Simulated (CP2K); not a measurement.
# NEXAFS of vinylpyrazine from linear-response TDDFT

Wanted: line positions and strengths at the C K edge of vinylpyrazine.

Program: CP2K 2026.2. Level of theory: linear-response TDDFT with core-valence separation, all-electron GAPW. Results are calculated unless marked as measured.

### 1. Starting point

Bond lengths: C1–C2 1.340 Å, C2–C3 1.467 Å, C3–C4 1.393 Å, C4–N5 1.359 Å, N5–C6 1.350 Å, C6–C7 1.383 Å, C3–N8 1.357 Å, C7–N8 1.354 Å, C1–H9 1.084 Å, C1–H10 1.087 Å, C2–H11 1.089 Å, C4–H12 1.083 Å, C6–H13 1.084 Å, C7–H14 1.084 Å. Angles: C1–C2–C3 127.4°, C1–C2–H11 118.7°, C3–C2–H11 113.9°, C2–C1–H9 123.6°, C2–C1–H10 119.8°, H9–C1–H10 116.6°, C2–C3–C4 124.9°, C2–C3–N8 114.5°, C4–C3–N8 120.6°, C3–C4–N5 123.3°, C3–C4–H12 122.1°, N5–C4–H12 114.5°, C4–N5–C6 115.1°, N5–C6–C7 122.2°.

### 2. Geometry

The start structure is a rough guess, built from the bonding pattern.

Contents of run.inp:

```
&GLOBAL
  PROJECT mol
  RUN_TYPE GEO_OPT
  PRINT_LEVEL LOW
  PREFERRED_DIAG_LIBRARY SCALAPACK
&END GLOBAL
&MOTION
  &GEO_OPT
    OPTIMIZER BFGS
    MAX_ITER 60
    MAX_FORCE 6.0E-4
    MAX_DR 6.0E-3
    RMS_DR 3.0E-3
  &END GEO_OPT
&END MOTION
&FORCE_EVAL
  &DFT
    BASIS_SET_FILE_NAME BASIS_MOLOPT_UZH
    POTENTIAL_FILE_NAME POTENTIAL_UZH
    CHARGE 0
    &MGRID
      CUTOFF 320
      REL_CUTOFF 40
    &END MGRID
    &SCF
      EPS_SCF 1.0E-6
      MAX_SCF 60
    &END SCF
    &XC
      &XC_FUNCTIONAL PBE
      &END XC_FUNCTIONAL
    &END XC
  &END DFT
  &SUBSYS
    &CELL
      ABC 15 15 15
      PERIODIC XYZ
    &END CELL
    &TOPOLOGY
      &CENTER_COORDINATES
      &END CENTER_COORDINATES
    &END TOPOLOGY
    &COORD
      C    -2.671900   -0.306500   -0.205500
      C    -1.648000    0.131300    0.540300
      C    -0.219500    0.083100    0.208600
      C     0.307300   -0.441700   -0.969600
      N     1.637600   -0.470600   -1.245100
      C     2.431500    0.051500   -0.286400
      C     1.922400    0.575900    0.888000
      N     0.596500    0.603200    1.159600
      H    -2.551100   -0.765100   -1.180000
      H    -3.689300   -0.208400    0.163500
      H    -1.861200    0.580000    1.508900
      H    -0.321700   -0.862800   -1.744600
      H     3.496400    0.037600   -0.487900
      H     2.571000    0.992400    1.650200
    &END COORD
    &KIND C
      BASIS_SET TZV2P-MOLOPT-PBE-GTH-q4
      POTENTIAL GTH-PBE-q4
    &END KIND
    &KIND N
      BASIS_SET TZV2P-MOLOPT-PBE-GTH-q5
      POTENTIAL GTH-PBE-q5
    &END KIND
    &KIND H
      BASIS_SET TZV2P-MOLOPT-PBE-GTH-q1
      POTENTIAL GTH-PBE-q1
    &END KIND
  &END SUBSYS
&END FORCE_EVAL
```

Run with:

```
$ OMP_NUM_THREADS=2 cp2k.psmp -i run.inp -o run.out
```

Numbers of over 12 decimals in the logs are rounded to 6 here.

Output:

```text
 [... set-up and first SCF ...]
    18 DIIS/Diag.  0.43E-06    1.7     0.00000059       -57.5366871040 -5.39E-12
  *** SCF run converged in    18 steps ***
  Electronic density on regular grids:        -39.9999999999        0.0000000001
  Core density on regular grids:               39.9999999972       -0.0000000028
  Total charge density on r-space grids:       -0.0000000027
  Total charge density g-space grids:          -0.0000000027
  Overlap energy of the core charge distribution:               3.75973e-06
[...]
Total charge density on r-space grids:       -0.0000000027
  Total charge density g-space grids:          -0.0000000027
  Overlap energy of the core charge distribution:               3.258e-06
  Self energy of the core charge distribution:               -138.123142
  Core Hamiltonian energy:                                     42.420803
  Hartree energy:                                              55.721707
  Exchange-correlation energy:                                -17.557233
  Total energy:                                               -57.537862
 ENERGY| Total FORCE_EVAL ( QS ) energy [hartree]            -57.537862
```

Wall time 3 min (2 threads of Arm Neoverse V2, shared host); peak memory 1.6 GiB.

The optimisation converged. Bond lengths (Å): C1–C2 1.343, C2–C3 1.469, C3–C4 1.412, C3–N8 1.355, C4–N5 1.339, N5–C6 1.346, C6–C7 1.397, C7–N8 1.340, C–H 1.089 to 1.093.

### 3. C K edge, PBEh(45%), aug-cc-pVDZ

One atom of each bonding pattern is excited: C1 (bonded to C and 2 H), C2 (bonded to 2 C and H), C3 (bonded to 2 C and N), C4 (bonded to C, N and H), C6 (bonded to C, N and H) and C7 (bonded to C, N and H).

Contents of run.inp:

```
&GLOBAL
  PROJECT mol
  RUN_TYPE ENERGY
  PRINT_LEVEL LOW
  PREFERRED_DIAG_LIBRARY SCALAPACK
&END GLOBAL
&FORCE_EVAL
  &DFT
    BASIS_SET_FILE_NAME EMSL_BASIS_SETS
    POTENTIAL_FILE_NAME POTENTIAL
    AUTO_BASIS RI_XAS MEDIUM
    CHARGE 0
    &MGRID
      CUTOFF 300
      REL_CUTOFF 50
      NGRIDS 5
    &END MGRID
    &QS
      METHOD GAPW
    &END QS
    &POISSON
      PERIODIC NONE
      PSOLVER WAVELET
    &END POISSON
    &SCF
      SCF_GUESS ATOMIC
      EPS_SCF 1.0E-07
      MAX_SCF 60
    &END SCF
    &XC
      &XC_FUNCTIONAL
        &HYB_GGA_XC_PBEH
          _BETA 0.45
        &END HYB_GGA_XC_PBEH
      &END XC_FUNCTIONAL
      &HF
        FRACTION 0.45
        &MEMORY
          MAX_MEMORY 4800
        &END MEMORY
      &END HF
    &END XC
    &XAS_TDP
      &DONOR_STATES
        DEFINE_EXCITED BY_INDEX
        ATOM_LIST 1 2 3 4 6 7
        STATE_TYPES 1s 1s 1s 1s 1s 1s
        N_SEARCH 8
        LOCALIZE
      &END DONOR_STATES
      TAMM_DANCOFF T
      N_EXCITED 30
      GRID C 150 200
      &KERNEL
        RI_REGION 3
        &XC_FUNCTIONAL
          &HYB_GGA_XC_PBEH
            _BETA 0.45
          &END HYB_GGA_XC_PBEH
        &END XC_FUNCTIONAL
        &EXACT_EXCHANGE
          FRACTION 0.45
        &END EXACT_EXCHANGE
      &END KERNEL
    &END XAS_TDP
    &LOCALIZE
    &END LOCALIZE
  &END DFT
  &SUBSYS
    &CELL
      ABC 16 16 16
      PERIODIC NONE
    &END CELL
    &TOPOLOGY
      &CENTER_COORDINATES
      &END CENTER_COORDINATES
    &END TOPOLOGY
    &COORD
      C    -2.675230   -0.306680   -0.208727
      C    -1.651403    0.134293    0.540678
      C    -0.218238    0.090722    0.219450
      C     0.314376   -0.447342   -0.972494
      N     1.625937   -0.476788   -1.240091
      C     2.428610    0.045731   -0.293980
      C     1.919352    0.581856    0.891066
      N     0.607297    0.611425    1.159247
      H    -2.544202   -0.768226   -1.187632
      H    -3.698640   -0.214816    0.153324
      H    -1.852586    0.584981    1.515273
      H    -0.340904   -0.867292   -1.738926
      H     3.502666    0.033677   -0.490214
      H     2.582965    0.998456    1.653025
    &END COORD
    &KIND C
      BASIS_SET aug-cc-pVDZ
      POTENTIAL ALL
    &END KIND
    &KIND N
      BASIS_SET aug-cc-pVDZ
      POTENTIAL ALL
    &END KIND
    &KIND H
      BASIS_SET aug-cc-pVDZ
      POTENTIAL ALL
    &END KIND
  &END SUBSYS
&END FORCE_EVAL
```

Output:

```text
[banner, memory and clock lines left out]
 [... set-up lines ...]
 [... banner ...]
 TOTAL NUMBERS AND MAXIMUM NUMBERS
  Total number of            - Atomic kinds:                                   3
                             - Atoms:                                         14
                             - Shell sets:                                    94
                             - Shells:                                       102
                             - Primitive Cartesian functions:                178
                             - Cartesian basis functions:                    254
                             - Spherical basis functions:                    238
  Maximum angular momentum of the orbital basis functions:                     2
 SCF PARAMETERS         Density guess:                                    ATOMIC
                        max_scf:                                              60
                        max_scf_history:                                       0
                        max_diis:                                              4
                        eps_scf:                                        1.00E-07
                        eps_scf_history:                                0.00E+00
                        eps_diis:                                       1.00E-01
                        eps_eigval:                                     1.00E-05
                        level_shift [a.u.]:                             0.000000
                        Mixing method:                           DIRECT_P_MIXING
                        No outer SCF
 Extrapolation method: initial_guess
 Number of electrons:                                                         56
 Number of occupied orbitals:                                                 28
 Number of molecular orbitals:                                                28
 Number of orbital functions:                                                238
 Number of independent orbital functions:                                    238
 SCF WAVEFUNCTION OPTIMIZATION
  Step     Update method      Time    Convergence         Total energy    Change
     1 P_Mix/Diag. 0.40E+00   26.5     2.88690713      -343.8149197511 -3.44E+02
     2 P_Mix/Diag. 0.40E+00    6.1     1.58618168      -342.5476685744  1.27E+00
     3 P_Mix/Diag. 0.40E+00    6.2     0.94287084      -341.9699922160  5.78E-01
     4 P_Mix/Diag. 0.40E+00    6.1     0.56207790      -341.6927636624  2.77E-01
     5 P_Mix/Diag. 0.40E+00    6.1     0.33432433      -341.5522654057  1.40E-01
     6 P_Mix/Diag. 0.40E+00    6.1     0.19818603      -341.4775725461  7.47E-02
     7 P_Mix/Diag. 0.40E+00    6.0     0.11700252      -341.4363388873  4.12E-02
     8 P_Mix/Diag. 0.40E+00    6.1     0.06874476      -341.4129412530  2.34E-02
     9 DIIS/Diag.  0.12E-02    6.1     0.05629288      -341.3994091911  1.35E-02
    10 DIIS/Diag.  0.79E-04    6.0     0.00016498      -341.3798963680  1.95E-02
    11 DIIS/Diag.  0.34E-04    6.0     0.00013528      -341.3798964069 -3.89E-08
    12 DIIS/Diag.  0.36E-04    6.0     0.00006102      -341.3798964119 -5.07E-09
    13 DIIS/Diag.  0.30E-05    6.0     0.00000600      -341.3798964148 -2.89E-09
    14 DIIS/Diag.  0.10E-05    6.0     0.00000342      -341.3798964149 -2.72E-11
    15 DIIS/Diag.  0.74E-06    6.1     0.00000110      -341.3798964149 -2.96E-12
    16 DIIS/Diag.  0.39E-06    6.1     0.00000032      -341.3798964149 -5.68E-13
    17 DIIS/Diag.  0.69E-07    6.1     0.00000008      -341.3798964149  1.14E-13
  *** SCF run converged in    17 steps ***
  Electronic density on regular grids:        -41.0790222276       14.9209777724
  Core density on regular grids:               56.0000000000       -0.0000000000
  Hard and soft densities (Lebedev):         -301.7594093685     -286.8384311425
  Total Rho_soft + Rho1_hard - Rho1_soft      -56.0000004535
  Total charge density (r-space):              -0.0000004535
  Total Rho_soft + Rho0_soft (g-space):        -0.0000005311
  Overlap energy of the core charge distribution:               1.24953e-05
  Self energy of the core charge distribution:               -278.738477
  Core Hamiltonian energy:                                    -56.160817
  Hartree energy:                                             107.971892
  Exchange-correlation energy:                                -10.777814
  Hartree-Fock Exchange energy:                               -20.857813
  GAPW| Exc from hard and soft atomic rho1:                   -16.506967
  GAPW| local Eh = 1 center integrals:                        -66.309912
  Total energy:                                              -341.379896
  !===========================================================================!
  !                              XAS TDP                                      !
  !    Starting TDDFPT driven X-rays absorption spectroscopy calculations     !
  !===========================================================================!
  # Create and initialize the XAS_TDP environment
 LOCALIZE| The spread relative to a set of orbitals is computed
 LOCALIZE| Orbitals to be localized: Those with index between          1 and        8
 LOCALIZE| Spread defined by the Berry phase operator
 LOCALIZE| Optimal unitary transformation generated by Jacobi algorithm
[...]
# Diagonalize localized MOs wrt the KS matrix in the subspace of each excited
    atom for better donor state identification.
  # Assign the relevant subset of the    8  lowest energy MOs to excited atoms
                    Associated    Associated        Distance to   MO spread (Ang^2)
  Spin  MO index    atom index     atom kind    MO center (Ang)   -w_i ln(|z_ij|^2)
     1         3             3             C          5.107E-05           2.757E-02
     1         4             4             C          6.068E-05           2.757E-02
     1         5             7             C          6.943E-05           2.757E-02
     1         6             6             C          6.520E-05           2.757E-02
     1         7             2             C          1.609E-05           2.757E-02
     1         8             1             C          2.692E-06           2.757E-02
  # Integrating the xc kernel on the atomic grids ...
      Excited atom, natoms in RI_REGION:
                 1                    7
                 2                    9
                 3                   11
                 4                    9
                 6                    8
                 7                    8
  # Computing the RI 3-center Coulomb integrals ...
  # Computing the RI 3-center Exchange integrals for batch    1(/   3) of 2 atoms of kind: C
  # Start of calculations for donor state of type 1s for atom   4 of kind C
    The following localized MO(s) have been associated with the donor state(s)
    based on the overlap with the components of a minimal STO basis:
                                             Spin   MO index     overlap(sum)
                                                1          4          0.98427
    The next best overlap for spin 1 is 0.00000 for MO with index    1
    Mulliken population analysis retricted to the associated MO(s) yields:
                                                  Spin  MO index     charge
                                                     1         4      0.983
    Calculations done:
    First singlet XAS excitation energy (eV):                281.461607
  # Start of calculations for donor state of type 1s for atom   7 of kind C
    The following localized MO(s) have been associated with the donor state(s)
    based on the overlap with the components of a minimal STO basis:
                                             Spin   MO index     overlap(sum)
                                                1          5          0.99140
    The next best overlap for spin 1 is 0.00000 for MO with index    1
    Mulliken population analysis retricted to the associated MO(s) yields:
                                                  Spin  MO index     charge
                                                     1         5      0.991
    Calculations done:
    First singlet XAS excitation energy (eV):                281.629421
  # Computing the RI 3-center Exchange integrals for batch    2(/   3) of 2 atoms of kind: C
  # Start of calculations for donor state of type 1s for atom   3 of kind C
    The following localized MO(s) have been associated with the donor state(s)
    based on the overlap with the components of a minimal STO basis:
                                             Spin   MO index     overlap(sum)
                                                1          3          0.98563
    The next best overlap for spin 1 is 0.00000 for MO with index    1
    Mulliken population analysis retricted to the associated MO(s) yields:
                                                  Spin  MO index     charge
                                                     1         3      0.985
    Calculations done:
    First singlet XAS excitation energy (eV):                281.740512
  # Start of calculations for donor state of type 1s for atom   6 of kind C
    The following localized MO(s) have been associated with the donor state(s)
    based on the overlap with the components of a minimal STO basis:
                                             Spin   MO index     overlap(sum)
                                                1          6          0.99112
    The next best overlap for spin 1 is 0.00000 for MO with index    1
    Mulliken population analysis retricted to the associated MO(s) yields:
                                                  Spin  MO index     charge
                                                     1         6      0.991
    Calculations done:
    First singlet XAS excitation energy (eV):                281.505226
  # Computing the RI 3-center Exchange integrals for batch    3(/   3) of 2 atoms of kind: C
  # Start of calculations for donor state of type 1s for atom   1 of kind C
    The following localized MO(s) have been associated with the donor state(s)
    based on the overlap with the components of a minimal STO basis:
                                             Spin   MO index     overlap(sum)
                                                1          8          0.98422
    The next best overlap for spin 1 is 0.00000 for MO with index    1
    Mulliken population analysis retricted to the associated MO(s) yields:
                                                  Spin  MO index     charge
                                                     1         8      0.983
    Calculations done:
    First singlet XAS excitation energy (eV):                280.477160
  # Start of calculations for donor state of type 1s for atom   2 of kind C
    The following localized MO(s) have been associated with the donor state(s)
    based on the overlap with the components of a minimal STO basis:
                                             Spin   MO index     overlap(sum)
                                                1          7          0.98401
    The next best overlap for spin 1 is 0.00000 for MO with index    1
    Mulliken population analysis retricted to the associated MO(s) yields:
                                                  Spin  MO index     charge
                                                     1         7      0.983
    Calculations done:
    First singlet XAS excitation energy (eV):                280.876360
  !===========================================================================!
  !     End of TDDFPT driven X-rays absorption spectroscopy calculations      !
  !===========================================================================!
 ENERGY| Total FORCE_EVAL ( QS ) energy [hartree]           -341.379896
```

Wall time 2.5 min (2 threads); peak memory 3.7 GiB.

238 basis functions. The leading line of an atom is its first one with 35 % of the strongest within 2.5 eV of its lowest line over the strength cut. The first lines with a strength over 0.0015, states within 0.01 eV together:

```csv
atom,energy (eV),states,"strength, one atom"
C1 (bonded to C and 2 H),280.48,1,0.0485
,284.37,1,0.0059
,284.81,1,0.0194
,285.32,1,0.0035
,285.98,1,0.0065
,286.32,1,0.0021
,286.37,1,0.0034
C2 (bonded to 2 C and H),280.88,1,0.0415
,283.38,1,0.0039
,284.46,1,0.0126
,284.73,1,0.0112
,285.35,1,0.0030
,286.44,1,0.0042
,287.16,1,0.0060
C3 (bonded to 2 C and N),281.74,1,0.0474
,285.72,1,0.0126
,287.22,1,0.0020
,287.48,1,0.0015
,288.14,1,0.0043
,288.37,1,0.0022
,288.41,1,0.0037
"C4 (bonded to C, N and H)",281.46,1,0.0529
,285.55,1,0.0122
,286.42,1,0.0031
,287.13,1,0.0037
,287.26,1,0.0016
,287.38,1,0.0016
,288.13,1,0.0040
"C6 (bonded to C, N and H)",281.50,1,0.0508
,283.28,1,0.0020
,285.33,1,0.0124
,286.25,1,0.0070
,286.43,1,0.0025
,286.97,1,0.0022
,287.49,1,0.0028
"C7 (bonded to C, N and H)",281.63,1,0.0523
,283.13,1,0.0021
,285.35,1,0.0127
,286.26,1,0.0061
,286.45,1,0.0030
,286.97,1,0.0028
,287.52,1,0.0026
```

On this uncorrected scale the thresholds (GW2X ionisation energy less its shift, from the run below) lie at C1 286.4, C2 286.5, C3 287.6, C4 287.4, C6 287.3 and C7 287.3 eV; lines above them are discretised continuum.

Broadened with Gaussians of full width 0.5 eV, alike atoms added (oscillator strength per eV; rows of zeros left out):

| E (eV) | sum | C1 | C2 | C3 |
| --- | --- | --- | --- | --- |
| 280.00 | 0.008 | 0.008 | 0.000 | 0.000 |
| 280.25 | 0.053 | 0.051 | 0.001 | 0.000 |
| 280.50 | 0.106 | 0.090 | 0.016 | 0.000 |
| 280.75 | 0.106 | 0.040 | 0.065 | 0.000 |
| 281.00 | 0.087 | 0.005 | 0.065 | 0.000 |
| 281.25 | 0.150 | 0.000 | 0.017 | 0.006 |
| 281.50 | 0.321 | 0.000 | 0.001 | 0.047 |
| 281.75 | 0.260 | 0.000 | 0.000 | 0.088 |
| 282.00 | 0.075 | 0.000 | 0.000 | 0.042 |
| 282.25 | 0.007 | 0.000 | 0.000 | 0.005 |
| 282.75 | 0.001 | 0.000 | 0.000 | 0.000 |
| 283.00 | 0.007 | 0.000 | 0.001 | 0.000 |
| 283.25 | 0.015 | 0.000 | 0.006 | 0.000 |
| 283.50 | 0.011 | 0.000 | 0.006 | 0.001 |
| 283.75 | 0.003 | 0.000 | 0.002 | 0.001 |
| 284.00 | 0.005 | 0.002 | 0.002 | 0.000 |
| 284.25 | 0.026 | 0.010 | 0.016 | 0.000 |
| 284.50 | 0.057 | 0.022 | 0.035 | 0.000 |
| 284.75 | 0.069 | 0.037 | 0.030 | 0.000 |
| 285.00 | 0.052 | 0.027 | 0.012 | 0.000 |
| 285.25 | 0.070 | 0.011 | 0.006 | 0.002 |
| 285.50 | 0.083 | 0.007 | 0.005 | 0.014 |
| 285.75 | 0.059 | 0.010 | 0.002 | 0.023 |
| 286.00 | 0.047 | 0.017 | 0.002 | 0.010 |
| 286.25 | 0.064 | 0.017 | 0.008 | 0.001 |
| 286.50 | 0.057 | 0.012 | 0.010 | 0.001 |
| 286.75 | 0.045 | 0.012 | 0.007 | 0.001 |
| 287.00 | 0.068 | 0.019 | 0.017 | 0.003 |
| 287.25 | 0.076 | 0.021 | 0.024 | 0.006 |
| 287.50 | 0.050 | 0.010 | 0.013 | 0.006 |
| 287.75 | 0.041 | 0.002 | 0.008 | 0.005 |
| 288.00 | 0.066 | 0.002 | 0.008 | 0.009 |
| 288.25 | 0.081 | 0.003 | 0.008 | 0.017 |
| 288.50 | 0.067 | 0.006 | 0.010 | 0.019 |
| 288.75 | 0.074 | 0.009 | 0.014 | 0.030 |
| 289.00 | 0.083 | 0.008 | 0.018 | 0.032 |
| 289.25 | 0.073 | 0.003 | 0.016 | 0.019 |
| 289.50 | 0.077 | 0.003 | 0.012 | 0.019 |

(Part 1 of 2 ends here.)

[Banner, clock and machine lines of the logs are left out without a mark of their own.]

[Logs are printed without paths, hosts, clocks, repeated set-up lines and the standing remarks that a program may print on its own settings, such as how far it seeks lower states.]

[Hosts, paths, dates, database ids (printed as entryN), source tags and the programs' standing remarks are cut or masked in the printed files.]
